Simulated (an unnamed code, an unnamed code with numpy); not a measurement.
# Band extrema and thermoelectric coefficients of BN, part 2 of 2

How do electrons and holes move in BN? Find the band edges, their curvature and the transport coefficients against doping.

unnamed code; DFT r2SCAN, scalar-relativistic, plane waves, PAW; PAW set soft_1.

So far, gap on the ground-state mesh (eV): step 2 (a first look on a coarse mesh) 4.99; step 3 (relaxing cell and atoms, k-mesh 10×10×10, smearing width 0.02 eV) 4.99. The relaxed cell has a = 3.609 Å (conventional setting).

### Step 6. Curvature at the band edges

The curvature is taken from levels at small steps around each extremum, in 13 directions and at two step lengths.

File input.yaml:

```yaml
crystal:
  lattice:
    - [0.0, 1.804374681, 1.804374681]
    - [1.804374681, 0.0, 1.804374681]
    - [1.804374681, 1.804374681, 0.0]
  atoms:
    - { symbol: B, position: [0.0, 0.0, 0.0] }
    - { symbol: "N", position: [0.25, 0.25, 0.25] }
kpoints:
  mp_grid: { grid: [10, 10, 10] }
hamiltonian:
  xc: r2scan
  pseudopotentials: { kind: paw, paw: { folder: soft_1 } }
scf:
  occupations: { method: gaussian, width: 0.01 }
  n_extra_bands: 8
output:
  eigenvalues: true
  eigenstates:
    kpoints:
      - [0.0, -0.5, -0.5]
      - [0.0, -0.497702599, -0.497702599]
      - [0.002297401, -0.5, -0.497702599]
      - [0.002297401, -0.497702599, -0.5]
      - [0.001624508, -0.498375492, -0.496750984]
      - [-0.001624508, -0.498375492, -0.5]
      - [0.001624508, -0.496750984, -0.498375492]
      - [-0.001624508, -0.5, -0.498375492]
      [... 98 more points cut here ...]
basis:
  ecutwfc: 600.0
checkpoint:
  read: start.run
  write: ck
  compress: false
  write_wavefunctions: false
  write_every: 100000
```

On the command line:

```bash
$ dft run input.yaml --threads 4 --pin off --max-ram 9216MiB --backend cpu --events-out ev --progress --plain --runs-dir out
```

Numbers of over 12 decimals in the logs are rounded to 6 here.

Log:

```text
[...]
Crystal: 2 atoms, lattice volume = 11.749 Å³
Basis set: ecut = 600 eV, 387 PW (Γ), exchange–correlation on 96×96×96 points (64 copies of the dense FFT grid, shifted against one another)
Bands: 12, of which v1, the nominal top of the filled ones, is band 4 counted from 1 (3 counted from 0)
Symmetry: 24 space group operations
[...]
k-points: 47 of 1000 (time reversal used)
[...]
SCF iter   2: F=-544.011362 eV  HF=-544.011362 eV  |F-HF|=1.14e-13  |Δ(HF+E_count)|=  2.41e-10  Δρ=4.21e-8  dr2=1.14e-13  dr2_τ=6.76e-14  ethr=1.00e-12  ⟨swp⟩=2.5  Hψ=1187  notcnv=0
SCF 1 converged in 2 iterations: F = -544.011362 eV  dr2 = 1.14e-13
[...]
SCF converged after 2 iterations
Free energy (F): -544.011362 eV
[...]
Internal energy: -544.011362 eV  (E = F + TS)
E sigma→0 (E₀):  -544.011362 eV
Fermi energy:    13.578636 eV
[...]
--- Band table (eV; the first three rows and the last of 47) ---
  k-point 0: bands = [-10.2703, 11.0814, 11.0814, 11.0814, 20.6625, 20.6625, 20.6625, 22.1818, ... 4 higher]
  k-point 1: bands = [-10.0177, 9.7510, 10.8185, 10.8185, 20.9431, 21.0671, 21.0671, 23.0298, ... 4 higher]
  k-point 2: bands = [-9.2752, 6.9053, 10.2250, 10.2250, 21.2981, 21.9040, 21.9040, 24.8397, ... 4 higher]
  k-point 46: bands = [-4.2638, 2.7792, 4.2158, 4.5045, 20.5682, 24.9692, 26.2822, 28.2476, ... 4 higher]
```

Elapsed: 2.6 s, on 4 threads of AMD EPYC (Zen 3), shared host; peak memory 0.33 GiB; 7.4 s of CPU time.

This step gave:

| Property | Result |
| --- | --- |
| gap | 4.995 eV |
| least direct gap at the extrema | 9.581 eV |

Principal masses from central differences at 0.008 and 0.03 1/Å; none where several bands meet, where no mass tensor could be fitted or where the gap at the point is too small for a parabola. Band extrema:

```
      band  point  k1    k2    k3  valleys in the zone  degeneracy  E - E_VBM (eV)  direct gap there (eV)  m1 (m_e)  m2 (m_e)  m3 (m_e)  DOS mass of one valley (m_e)  conductivity mass (m_e)  non-parabolicity (1/eV)
conduction      X   0  -0.5  -0.5                    3           1           4.995                  10.11     0.291     0.291     0.871                          0.42                    0.375                        -
   valence      Γ   0     0     0                    1           3               0                  9.581         -         -         -                             -                        -                        -
```

Cartesian directions of the cell. Directional masses, by row:

```
      band  point  branch from the edge  offset from the edge (eV)  m along 100 (m_e)  m along 010 (m_e)  m along 001 (m_e)  m along 110 (m_e)  m along 101 (m_e)  m along 011 (m_e)  m along 111 (m_e)
conduction      X                     1                          0              0.871              0.291              0.291              0.437              0.437              0.292              0.375
   valence      Γ                     1                          0              0.504              0.504              0.504               3.72               3.72               3.72               1.21
   valence      Γ                     2                          0              0.504              0.504              0.504              0.511              0.511              0.511               1.21
   valence      Γ                     3                          0              0.445              0.445              0.445              0.258              0.258              0.258              0.219
```

The band alignment (eV, zero at the valence-band maximum):

```
              energy (eV)
conduction X         4.99
   valence Γ         0.00
   valence Γ         0.00
   valence Γ         0.00
```

The refined gap is 4.995 eV, within a few meV of the value on the ground-state mesh. The valence top is threefold here, which spin–orbit coupling would split.

### Step 7. Boltzmann transport at constant relaxation time

Boltzmann transport with one relaxation time: doping only moves the chemical potential, and τ drops out of the Seebeck and Hall coefficients.

This step: DFT r2SCAN, scalar-relativistic, plane waves, PAW; PAW set soft_1 (unnamed code with numpy post-processing).

This step gave:

| Item | Value |
| --- | --- |
| hole density-of-states mass at 300 K | 1.6 m_e, all valleys |
| electron density-of-states mass at 300 K | 0.863 m_e, all valleys; rough where light |
| gap used | 4.995 eV |

Rigid bands, constant relaxation time; rows that the mesh does not resolve are left out; x, y and z agree. Transport, by row, the first 40 of 46 rows:

```
T (K)  doping (cm^-3, + holes)  mu - E_VBM (eV)  S x (uV/K)  sigma/tau x (1/(Ω m s))  kappa_e/tau x (W/(m K s))  S² sigma/tau x (W/(m K² s))  R_H, B along z (cm³/C)  Lorenz number (1e-8 V²/K²)  conductivity mass (m_e)  minority/majority carriers  mean S with tau ~ 1/DOS (uV/K)
  300                 -1.00e21            5.394       -27.8                  6.88e19                    4.94e14                      5.32e10                -0.00574                        2.39                     0.41                    1.30e-92                           -17.3
  300                 -3.00e20            5.175       -58.2                  2.15e19                    1.48e14                      7.28e10                 -0.0192                         2.3                    0.393                    2.00e-88                           -42.5
  300                 -3.00e19            5.018      -193.8                  2.20e18                    1.30e13                      8.26e10                  -0.192                        1.98                    0.384                    8.60e-85                          -147.4
  300                 -1.00e19            4.981      -280.8                  7.36e17                    4.23e12                      5.80e10                  -0.578                        1.91                    0.383                    1.10e-83                          -230.3
  300                 -3.00e18            4.947      -381.7                  2.21e17                    1.25e12                      3.22e10                   -1.93                        1.89                    0.382                    1.30e-82                          -329.6
  300                 -1.00e18            4.917      -475.5                  7.37e16                    4.16e11                      1.67e10                   -5.78                        1.88                    0.382                    1.30e-81                            -423
  300                 -1.00e17            4.857      -673.6                  7.38e15                    4.15e10                       3.35e9                   -57.8                        1.88                    0.382                    1.30e-79                          -620.8
  300                  1.00e17           0.1611       776.8                  4.49e15                    3.20e10                       2.71e9                    60.8                        2.38                    0.628                    1.30e-79                           691.2
  300                  1.00e18           0.1014       578.6                  4.49e16                    3.21e11                      1.50e10                    6.08                        2.38                    0.627                    1.30e-81                           492.9
  300                  3.00e18           0.0727       484.4                  1.35e17                    9.63e11                      3.17e10                    2.02                        2.38                    0.626                    1.40e-82                           398.4
  300                  1.00e19           0.0403       382.3                  4.52e17                    3.23e12                      6.61e10                   0.603                        2.38                    0.623                    1.20e-83                           295.5
  300                  3.00e19           0.0084       292.7                  1.37e18                    9.80e12                      1.17e11                   0.197                        2.38                    0.617                    1.20e-84                           203.7
  300                  3.00e20          -0.0817       140.4                  1.39e19                    8.77e13                      2.75e11                  0.0175                         2.1                    0.607                    3.50e-87                            77.1
  300                  1.00e21          -0.1667        67.3                  4.56e19                    2.92e14                      2.06e11                 0.00481                        2.13                    0.618                    4.00e-89                            55.6
  600                 -1.00e21            5.388       -52.9                  6.84e19                    9.50e14                      1.91e11                -0.00574                        2.32                    0.412                    9.80e-47                           -33.2
  600                 -3.00e20            5.164      -108.6                  2.14e19                    2.71e14                      2.52e11                 -0.0192                        2.12                    0.396                    2.50e-44                           -78.3
  600                 -1.00e20            5.052      -182.6                  7.21e18                    8.50e13                      2.41e11                 -0.0575                        1.96                    0.391                    6.60e-43                          -141.4
  600                 -3.00e19            4.969      -277.7                  2.18e18                    2.47e13                      1.68e11                  -0.192                        1.89                    0.389                    1.10e-41                          -230.1
  600                 -1.00e19            4.906      -369.7                  7.26e17                    8.13e12                      9.92e10                  -0.576                        1.87                    0.388                    1.10e-40                          -319.9
  600                 -3.00e18            4.842      -472.5                  2.18e17                    2.43e12                      4.87e10                   -1.92                        1.86                    0.388                    1.30e-39                          -421.9
  600                 -1.00e18            4.785      -566.9                  7.27e16                    8.09e11                      2.34e10                   -5.76                        1.85                    0.388                    1.20e-38                          -516.1
  600                 -1.00e17            4.665      -765.2                  7.27e15                    8.08e10                       4.26e9                   -57.6                        1.85                    0.388                    1.20e-36                          -714.3
  600                  1.00e17           0.3872       886.8                  4.57e15                    5.11e10                       3.59e9                    52.9                        1.87                    0.617                    1.20e-36                           807.8
  600                  1.00e18            0.268       688.4                  4.57e16                    5.11e11                      2.16e10                    5.28                        1.87                    0.617                    1.20e-38                           609.5
  600                  3.00e18           0.2111       593.8                  1.37e17                    1.53e12                      4.83e10                    1.76                        1.87                    0.617                    1.30e-39                           515.1
  600                  1.00e19           0.1482       490.4                  4.57e17                    5.11e12                      1.10e11                   0.527                        1.86                    0.617                    1.10e-40                           412.3
  600                  3.00e19           0.0898       396.8                  1.37e18                    1.53e13                      2.16e11                   0.175                        1.86                    0.617                    1.20e-41                           320.4
  600                  1.00e20           0.0222       296.3                  4.57e18                    5.05e13                      4.01e11                  0.0518                        1.84                    0.617                    1.00e-42                             226
  600                  3.00e20          -0.0487       208.4                  1.37e19                    1.50e14                      5.94e11                  0.0168                        1.82                    0.618                    8.50e-44                           154.9
  600                  1.00e21          -0.1561       118.3                  4.47e19                    5.20e14                      6.26e11                 0.00481                        1.94                     0.63                    3.20e-45                            93.2
  900                 -1.00e21             5.38       -77.7                  6.79e19                    1.35e15                      4.10e11                -0.00574                        2.22                    0.415                    2.80e-31                           -49.8
  900                 -3.00e20            5.143      -147.8                  2.12e19                    3.83e14                      4.62e11                 -0.0192                        2.01                      0.4                    1.90e-29                          -110.8
  900                 -1.00e20            5.012        -230                  7.13e18                    1.22e14                      3.77e11                 -0.0575                        1.91                    0.395                    3.20e-28                          -186.2
  900                 -3.00e19            4.902      -328.9                  2.15e18                    3.60e13                      2.32e11                  -0.192                        1.86                    0.394                    4.40e-27                          -281.5
  900                 -1.00e19            4.812      -422.1                  7.17e17                    1.19e13                      1.28e11                  -0.575                        1.85                    0.393                    4.20e-26                          -373.5
  900                 -3.00e18            4.717      -525.3                  2.15e17                    3.57e12                      5.94e10                   -1.92                        1.84                    0.393                    4.70e-25                          -476.4
  900                 -1.00e18            4.631      -619.8                  7.17e16                    1.19e12                      2.76e10                   -5.75                        1.84                    0.393                    4.30e-24                          -570.8
  900                 -1.00e17            4.452      -818.2                  7.17e15                    1.19e11                       4.80e9                   -57.5                        1.84                    0.393                    4.30e-22                          -769.1
  900                  1.00e17           0.6367         937                  4.48e15                    6.93e10                       3.94e9                    50.3                        1.72                    0.628                    4.30e-22                           877.4
  900                  1.00e18           0.4581       738.6                  4.48e16                    6.93e11                      2.45e10                    5.03                        1.72                    0.628                    4.30e-24                           679.1
```

Mean of the diagonal. Seebeck coefficient against p-type doping:

```
p-type doping (cm^-3)  300 K (μV/K)  600 K (μV/K)  900 K (μV/K)
               1.0e17           777           887           937
               1.0e18           579           688           739
               3.0e18           484           594           644
               1.0e19           382           490           540
               3.0e19           293           397           446
               1.0e20             -           296           343
               3.0e20           140           208           252
               1.0e21          67.3           118           156
```

The density of states by energy, zero at the valence-band maximum; read off at these points:

energy (eV), density of states (states/eV/cell) and a bar:
```
    -1.50      0.444 ##############################
    -1.25      0.367 #########################
    -1.00      0.306 #####################
    -0.75      0.243 ################
    -0.50      0.179 ############
    -0.25      0.132 #########
     0.00      0.009 #
     0.25      0.000 
     0.50      0.000 
     0.75      0.000 
     1.00      0.000 
     1.25      0.000 
     1.50      0.000 
     1.75      0.000 
     2.00      0.000 
     2.25      0.000 
     2.50      0.000 
     2.75      0.000 
     3.00      0.000 
     3.25      0.000 
     3.50      0.000 
     3.75      0.000 
     4.00      0.000 
     4.25      0.000 
     4.50      0.000 
     4.75      0.000 
     5.00      0.005 
     5.25      0.037 ###
     5.50      0.059 ####
     5.75      0.074 #####
     6.00      0.082 ######
     6.25      0.106 #######
```

Settings: bands on 18×18×18 points, 1247 star functions (5 a point), sums on 108×108×108; no shift of the gap.

The thermal density-of-states mass of electrons, 0.86 mₑ, agrees with 0.87 mₑ from the curvature and the valley count.

### Step 8. Outcome

| Item | Value |
| --- | --- |
| gap | 4.995 eV, indirect |
| valence-band maximum | Γ |
| conduction-band minimum | X |
| electron masses (mₑ) | 0.291, 0.291, 0.871 |
| electron valleys | 3 |
| hole masses along [100], from the top branch down (mₑ) | 0.504, 0.504, 0.445 |
| hole masses along [111], from the top branch down (mₑ) | 1.21, 1.21, 0.219 |
| Seebeck coefficient at 300 K, n-type 1e19 cm⁻³ (x, y, z) | -281, -281, -281 µV/K |
| Seebeck coefficient at 300 K, p-type 1e19 cm⁻³ (x, y, z) | 382, 382, 382 µV/K |

In words: BN has an indirect gap of 4.99 eV at this level, from Γ to X, with conductivity masses of 0.38 mₑ (from the curvature) for electrons and 0.63 mₑ (thermal average) for holes. The conduction valley is anisotropic: its heaviest mass is 3.0 times its lightest. The valence top is 3-fold degenerate, so holes have several branches whose masses depend on direction. Between 1e17 and 1e18 cm⁻³ the Seebeck coefficient of holes falls by 198 µV/K, the (k/e) ln 10 = 198 µV/K a decade of a non-degenerate gas. At 300 K and 1e18 cm⁻³ the holes give a Lorenz number of 2.38e-8 V²/K², against 1.86e-8 for one parabolic band: non-parabolic or further bands raise it, and so does an edge that the interpolation resolves poorly, so the value is rough. Semilocal functionals usually give gaps that are too small, and light masses that are too light along with them. Without spin–orbit coupling the valence top is threefold; the coupling would split off one band and change the heavy-hole masses. The PAW files were made for PBE, whichever functional acts on the valence electrons.

[Launcher and loader lines and one remark on files are left out of these logs.]

[Logs are printed without paths, hosts, clocks, repeated set-up lines and the standing remarks that a program may print on its own settings, such as how far it seeks lower states.]

[Hosts, paths, dates, database ids (printed as entryN), source tags and the programs' standing remarks are cut or masked in the printed files.]
